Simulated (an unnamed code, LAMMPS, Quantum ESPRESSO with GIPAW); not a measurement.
# Melt-quench, DFT and GIPAW on a model amorphous hafnium silicate, part 2 of 3

LAMMPS, the unnamed code and Quantum ESPRESSO with GIPAW; PBE.

So far: Melt and quench; Relaxing the model.

### 3. Field gradients

Quadrupolar couplings follow from the ground-state density, with its shape near the nuclei restored by PAW, so they come from a single point.

This step: DFT, PBE, plane waves, PAW, scalar-relativistic, field gradients; PAW set soft_1, on the relaxed atoms.

input.yaml

```yaml
crystal:
  lattice:
    - [7.44967903, -0.01853496, -0.32437364]
    - [-0.01853496, 7.73381964, 0.25397082]
    - [-0.32437364, 0.25397082, 8.02097285]
  atoms:
    - { symbol: Hf, position: [0.06684967, 0.07366884, 0.17647584] }
    - { symbol: Hf, position: [0.39336704, 0.98940762, 0.47793496] }
[... 25 atom lines left out ...]
    - { symbol: O, position: [0.93869099, 0.7503694, 0.56534776] }
    - { symbol: O, position: [0.3942892, 0.21203031, 0.58443696] }
    - { symbol: O, position: [1.01253565, 0.41378515, 0.68980912] }
    - { symbol: O, position: [0.58968135, 0.36806351, 0.16276619] }
    - { symbol: O, position: [0.28204581, 0.66444103, 0.97188293] }
    - { symbol: O, position: [0.60667294, 0.78545529, 0.88714672] }
  symmetry: { detect: false }
kpoints:
  mp_grid: { grid: [2, 2, 2] }
scf:
  occupations: { method: fixed }
hamiltonian:
  xc: pbe
  pseudopotentials: { kind: paw, frozen_core: stored, paw: { folder: soft_1 } }
output:
  forces: true
  stress: true
  efg: { quadrupole_moments_barn: { Hf: 3.365, O: -0.02558 } }
  write_density: true
  write_potential: true
  elf: true
  volumetric_format: npy
```

The run is started by

```console
> dft run input.yaml --threads 4 --pin off --max-ram 16384MiB --backend cpu --events-out ev --progress --plain --runs-dir out
```

What it wrote:

```text
[... set-up, SCF cycles and energies left out ...]
--- PAW observables at the nuclei: V_zz in 10²¹ V/m², potentials from the cell's mean, atoms counted from 1 ---
  atom   1  Hf V_zz =   -45.902040   η = 0.8888   by run symmetry: not_imposed   C_q = -3734.8350 MHz
            electrostatic potential = -14174.505094 V   contact ρ = none
  atom   2  Hf V_zz =   +18.927740   η = 0.4733   by run symmetry: not_imposed   C_q = +1540.0620 MHz
            electrostatic potential = -14174.492539 V   contact ρ = none
  atom   3  Hf V_zz =   +49.716443   η = 0.5014   by run symmetry: not_imposed   C_q = +4045.1952 MHz
            electrostatic potential = -14174.589213 V   contact ρ = none
  atom   4  Si V_zz =    -1.605069   η = 0.9491   by run symmetry: not_imposed
            electrostatic potential = -1355.984329 V   contact ρ = none
  atom   5  Si V_zz =    -1.378808   η = 0.8858   by run symmetry: not_imposed
            electrostatic potential = -1356.014530 V   contact ρ = none
  atom   6  Si V_zz =    +0.911060   η = 0.8121   by run symmetry: not_imposed
            electrostatic potential = -1356.365512 V   contact ρ = none
  atom   7  Si V_zz =    -1.907401   η = 0.5267   by run symmetry: not_imposed
            electrostatic potential = -1355.971575 V   contact ρ = none
  atom   8  Si V_zz =    -2.080762   η = 0.2963   by run symmetry: not_imposed
            electrostatic potential = -1356.069832 V   contact ρ = none
  atom   9  Si V_zz =    -1.179380   η = 0.4606   by run symmetry: not_imposed
            electrostatic potential = -1355.817637 V   contact ρ = none
  atom  10  Si V_zz =    +1.825930   η = 0.4030   by run symmetry: not_imposed
            electrostatic potential = -1355.422101 V   contact ρ = none
  atom  11  Si V_zz =    -1.307931   η = 0.4222   by run symmetry: not_imposed
            electrostatic potential = -1355.699818 V   contact ρ = none
  atom  12  O  V_zz =   +10.145027   η = 0.1724   by run symmetry: not_imposed   C_q = -6.2749 MHz
            electrostatic potential = -620.645122 V   contact ρ = none
  atom  13  O  V_zz =    +7.227558   η = 0.4753   by run symmetry: not_imposed   C_q = -4.4704 MHz
            electrostatic potential = -621.273726 V   contact ρ = none
  atom  14  O  V_zz =   +10.533282   η = 0.1405   by run symmetry: not_imposed   C_q = -6.5151 MHz
            electrostatic potential = -620.687427 V   contact ρ = none
  atom  15  O  V_zz =    +8.863368   η = 0.4310   by run symmetry: not_imposed   C_q = -5.4822 MHz
            electrostatic potential = -620.505595 V   contact ρ = none
  atom  16  O  V_zz =   +10.774876   η = 0.1057   by run symmetry: not_imposed   C_q = -6.6645 MHz
            electrostatic potential = -620.721823 V   contact ρ = none
  atom  17  O  V_zz =    +4.998103   η = 0.3944   by run symmetry: not_imposed   C_q = -3.0914 MHz
            electrostatic potential = -621.170782 V   contact ρ = none
  atom  18  O  V_zz =    +6.194040   η = 0.2353   by run symmetry: not_imposed   C_q = -3.8311 MHz
            electrostatic potential = -621.135178 V   contact ρ = none
  atom  19  O  V_zz =    +6.667039   η = 0.1122   by run symmetry: not_imposed   C_q = -4.1237 MHz
            electrostatic potential = -620.984308 V   contact ρ = none
  atom  20  O  V_zz =    +7.868767   η = 0.6098   by run symmetry: not_imposed   C_q = -4.8670 MHz
            electrostatic potential = -620.726647 V   contact ρ = none
  atom  21  O  V_zz =    +7.513852   η = 0.4251   by run symmetry: not_imposed   C_q = -4.6475 MHz
            electrostatic potential = -619.708742 V   contact ρ = none
  atom  22  O  V_zz =   +10.623659   η = 0.1354   by run symmetry: not_imposed   C_q = -6.5710 MHz
            electrostatic potential = -619.932060 V   contact ρ = none
  atom  23  O  V_zz =    +6.237813   η = 0.9049   by run symmetry: not_imposed   C_q = -3.8582 MHz
            electrostatic potential = -620.218556 V   contact ρ = none
  atom  24  O  V_zz =    +6.986035   η = 0.0922   by run symmetry: not_imposed   C_q = -4.3210 MHz
            electrostatic potential = -620.661249 V   contact ρ = none
  atom  25  O  V_zz =    +6.462272   η = 0.2884   by run symmetry: not_imposed   C_q = -3.9971 MHz
            electrostatic potential = -620.562230 V   contact ρ = none
  atom  26  O  V_zz =    +7.665214   η = 0.6710   by run symmetry: not_imposed   C_q = -4.7411 MHz
            electrostatic potential = -620.458348 V   contact ρ = none
  atom  27  O  V_zz =    +4.057344   η = 0.6883   by run symmetry: not_imposed   C_q = -2.5096 MHz
            electrostatic potential = -620.748414 V   contact ρ = none
  atom  28  O  V_zz =   +11.636600   η = 0.1886   by run symmetry: not_imposed   C_q = -7.1975 MHz
            electrostatic potential = -620.405878 V   contact ρ = none
  atom  29  O  V_zz =    +7.079938   η = 0.0947   by run symmetry: not_imposed   C_q = -4.3791 MHz
            electrostatic potential = -621.002207 V   contact ρ = none
  atom  30  O  V_zz =   +10.526604   η = 0.1227   by run symmetry: not_imposed   C_q = -6.5109 MHz
            electrostatic potential = -620.537901 V   contact ρ = none
  atom  31  O  V_zz =   +10.308700   η = 0.1119   by run symmetry: not_imposed   C_q = -6.3762 MHz
            electrostatic potential = -620.264673 V   contact ρ = none
  atom  32  O  V_zz =    +7.146973   η = 0.1925   by run symmetry: not_imposed   C_q = -4.4206 MHz
            electrostatic potential = -620.822152 V   contact ρ = none
  atom  33  O  V_zz =   +10.041211   η = 0.2480   by run symmetry: not_imposed   C_q = -6.2107 MHz
            electrostatic potential = -620.344235 V   contact ρ = none
--- Band table (eV; the first three rows and the last of 8) ---
[...]
```

Wall time 22 s (4 threads of Arm Neoverse V1, shared host); peak memory 1.7 GiB; 86 s of CPU time.

The largest coupling is 4045.2 MHz, on Hf3 (Hf[5]).

Valence density in the bc plane at fractional x = 0.393, with atoms of Hf and Si and O within 0.2 Å of it. It is the smooth field of the valence electrons, not physical close to the nuclei.

Ten steps, logarithmic in the rise over the least value, from '_' (0 e/Å³) to '@' (40 e/Å³), each cell a mean:
```
____..::==++--..__________..::::..__________
____..--++**++::__________....::..__________
____..::++++==::__________........__________
______..::----....__..........____..________
________............::----::..__........____
________......__..::==++==--......::--::..__
______..::::......::--====::....::--==--::__
____..--====--..__....::::..____..--==--::..
....::==****==..__________________..::::::::
++--::==++++==..____________________..::--++
@@**--::----::..______________________::**@@
@@##--......__________________________::**@@
##++::________________________________..==##
--::..__________________________________..--
__........__________________________________
__..::----::________________________________
__..::====::..______________________________
__..::----::..______________________________
____..::::::..______________________________
______......________________________________
______........______________..______________
______..::::::____________........__________
```
Columns run along b (7.7 Å), rows up along c (8.0 Å). Atoms in or near the plane, at fractional coordinates: Hf at (0.99, 0.48), Si at (0.70, 0.82), O at (0.23, 0.91), O at (0.21, 0.58).

Electrostatic potential energy in the bc plane at fractional x = 0.393, with atoms of Hf and Si and O within 0.2 Å of it. With pseudopotentials it is smooth inside the atoms' cores, unlike the true potential.

Ten even steps from '0' (-30 eV) to '9' (12 eV), each cell a mean:
```
9996003899999887889999
9994000799998754578999
9996001789998510037899
9999634678987304216899
9999863257634302116899
9999851036200431145799
9999763247401676641389
8885115678877999852378
5672002889999999987664
0252003899999999998520
2036447999999999987302
3037899999999999987303
0147999999999999987510
2468999999999999998752
6788999999999999999877
8874589999999999999998
9861169999999999999999
9873268999999999999999
9874347899999999999999
9863126899999999999999
9874236899999999999999
9887557899999999999999
```
Columns run along b (7.7 Å; values clipped at the 3rd and 97th percentile), rows up along c (8.0 Å). Atoms in or near the plane, at fractional coordinates: Hf at (0.99, 0.48), Si at (0.70, 0.82), O at (0.23, 0.91), O at (0.21, 0.58).

### 4. Ground state in pw.x

gipaw.x reads the ground state of pw.x, so the SCF is repeated there with files that carry the core reconstruction and a tight threshold.

A patched development version of Quantum ESPRESSO. The PAW files were made with ld1.x from the pslibrary 1.0.0 recipes, with GIPAW reconstruction switched on.

scf.in

```
&control
  calculation = 'scf'
  prefix = 'x'
  outdir = './tmp/'
  pseudo_dir = './'
/
&system
  ibrav = 0
  nat = 33
  ntyp = 3
  ecutwfc = 50
  ecutrho = 330
  nbnd = 100
  nosym = .true.
/
&electrons
  conv_thr = 1.0d-09
  mixing_beta = 0.7
  electron_maxstep = 100
/
ATOMIC_SPECIES
  Hf 178.490 Hf.pbe-spn-kjpaw_psl.1.0.0-gipaw.UPF
  Si 28.085 Si.pbe-n-kjpaw_psl.1.0.0-gipaw.UPF
  O 15.999 O.pbe-n-kjpaw_psl.1.0.0-gipaw.UPF
CELL_PARAMETERS angstrom
  7.44967903 -0.01853496 -0.32437364
  -0.01853496 7.73381964 0.25397082
  -0.32437364 0.25397082 8.02097285
ATOMIC_POSITIONS crystal
  Hf 0.06684967 0.07366884 0.17647584
  Hf 0.39336704 0.98940762 0.47793496
  Hf 0.12442355 0.65823675 0.16120620
  Si 0.40967356 0.70052651 0.81691633
  Si 0.90960218 0.24813116 0.78048700
  Si 0.73201843 0.50902337 0.23000147
  Si 0.97616585 0.54701522 0.52308537
  Si 0.47984191 0.31434747 0.74215641
  Si 0.86625142 0.95105444 0.53816974
  Si 0.69507240 0.84498931 0.06632806
  Si 0.48487835 0.19908189 0.10089648
  O 0.92916894 0.05908367 0.70057886
  O 0.13500109 0.54469980 0.39563078
  O 0.44268094 0.52165947 0.72726402
  O 0.39264820 0.22860638 0.91155217
  O 0.69613883 0.28895094 0.77412700
  O 0.90291975 0.51596611 0.11792959
  O -0.00473940 0.21659658 -0.02801580
  O 0.32760682 0.83896429 0.66858661
  O 0.78941946 0.46975860 0.42848896
  O 0.92212761 0.85918036 0.08290926
  O 0.62411282 0.03444004 0.11159753
  O 0.32602745 0.16959114 0.22994158
  O 0.64848606 0.94867467 0.49311570
  O -0.04691011 0.06740133 0.38500234
  O 0.63755220 0.70245261 0.21122960
  O 0.22960107 0.86806873 0.27588930
  O 0.93869099 0.75036940 0.56534776
  O 0.39428920 0.21203031 0.58443696
  O 1.01253565 0.41378515 0.68980912
  O 0.58968135 0.36806351 0.16276619
  O 0.28204581 0.66444103 0.97188293
  O 0.60667294 0.78545529 0.88714672
K_POINTS automatic
  2 2 2 1 1 1
```

The run is started by

```console
> mpirun -np 4 pw.x -nk 2 -in scf.in > scf.out
```

What it wrote:

```text
bravais-lattice index     =            0
     lattice parameter (alat)  =      14.0912  a.u.
     unit-cell volume          =    3109.8362 (a.u.)^3
     number of atoms/cell      =           33
     number of atomic types    =            3
     number of electrons       =       200.00
     number of Kohn-Sham states=          100
     kinetic-energy cutoff     =      50.0000  Ry
     charge density cutoff     =     330.0000  Ry
     scf convergence threshold =      1.0E-09
     mixing beta               =       0.7000
     number of iterations used =            8  plain     mixing
     Exchange-correlation= SLA-PW-PBX-PBC
                           (   1   4   3   4   0   0   0)
[...]
Hf               12.00   178.49000     Hf( 1.00)
     Si                4.00    28.08500     Si( 1.00)
     O                 6.00    15.99900     O ( 1.00)

     No symmetry found
[...]
number of k points=     4
[...]
Dense  grid:   314799 G-vectors     FFT dimensions: (  81,  90,  90)

     Smooth grid:   148497 G-vectors     FFT dimensions: (  64,  72,  72)

     Check: negative core charge=   -0.000002

     Initial potential from superposition of free atoms

     starting charge     199.9897, renormalised to     200.0000
     Starting wfcs are  150 randomized atomic wfcs

     Self-consistent Calculation

     iteration #  1     ecut=    50.00 Ry     beta= 0.70
     Davidson diagonalization with overlap
     ethr =  1.00E-02,  avg # of iterations =  2.0

     total energy              =   -3375.16122909 Ry
     estimated scf accuracy    <      11.86154209 Ry

     iteration #  2     ecut=    50.00 Ry     beta= 0.70
     Davidson diagonalization with overlap
     ethr =  5.93E-03,  avg # of iterations =  6.8

     total energy              =   -3381.83700550 Ry
     estimated scf accuracy    <       5.93848818 Ry

     iteration #  3     ecut=    50.00 Ry     beta= 0.70
     Davidson diagonalization with overlap
     ethr =  2.97E-03,  avg # of iterations =  2.0

     total energy              =   -3381.47540989 Ry
     estimated scf accuracy    <       1.58047584 Ry

     iteration #  4     ecut=    50.00 Ry     beta= 0.70
     Davidson diagonalization with overlap
     ethr =  7.90E-04,  avg # of iterations =  7.2

     total energy              =   -3382.66603616 Ry
     estimated scf accuracy    <       0.75961621 Ry

     iteration #  5     ecut=    50.00 Ry     beta= 0.70
     Davidson diagonalization with overlap
     ethr =  3.80E-04,  avg # of iterations =  3.5

     total energy              =   -3382.77149862 Ry
     estimated scf accuracy    <       0.03773160 Ry

     iteration #  6     ecut=    50.00 Ry     beta= 0.70
     Davidson diagonalization with overlap
     ethr =  1.89E-05,  avg # of iterations = 17.0

     total energy              =   -3383.01781263 Ry
     estimated scf accuracy    <       0.46734373 Ry

[...]
total energy              =   -3382.90840866 Ry
[...]
iteration # 33     ecut=    50.00 Ry     beta= 0.70
     Davidson diagonalization with overlap
     ethr =  1.70E-12,  avg # of iterations =  1.2

     total energy              =   -3382.90840866 Ry
     estimated scf accuracy    <          7.4E-09 Ry

     iteration # 34     ecut=    50.00 Ry     beta= 0.70
     Davidson diagonalization with overlap
     ethr =  1.70E-12,  avg # of iterations =  3.8

     total energy              =   -3382.90840866 Ry
     estimated scf accuracy    <          2.1E-09 Ry

     iteration # 35     ecut=    50.00 Ry     beta= 0.70
     Davidson diagonalization with overlap
     ethr =  1.03E-12,  avg # of iterations =  6.5

     End of self-consistent calculation
     [one-electron energies left out]

!    total energy              =   -3382.90840866 Ry
     total all-electron energy =    -98426.592596 Ry
     estimated scf accuracy    <          2.3E-10 Ry

     The total energy is the sum of the following terms:
     one-electron contribution =    -556.00004965 Ry
     hartree contribution      =     382.56151299 Ry
     xc contribution           =    -340.99299233 Ry
     ewald contribution        =    -650.65035912 Ry
     one-center paw contrib.   =   -2217.82652055 Ry

     convergence has been achieved in  35 iterations
[...]
JOB DONE.
```

[end of part 2 of 3]

[Banner, clock, file and message-heading lines were taken out of the pw.x and gipaw.x logs.]

[Logs are printed without paths, hosts, clocks, repeated set-up lines and the standing remarks that a program may print on its own settings, such as how far it seeks lower states.]

[Hosts, paths, dates, database ids (printed as entryN), source tags and the programs' standing remarks are cut or masked in the printed files.]

[Where a shifted k mesh is named, it is that of the shielding runs; field gradients and relaxations by the unnamed code can have run on the unshifted mesh.]

[This study's Quantum ESPRESSO runs used a patched development version (8.0dev).]
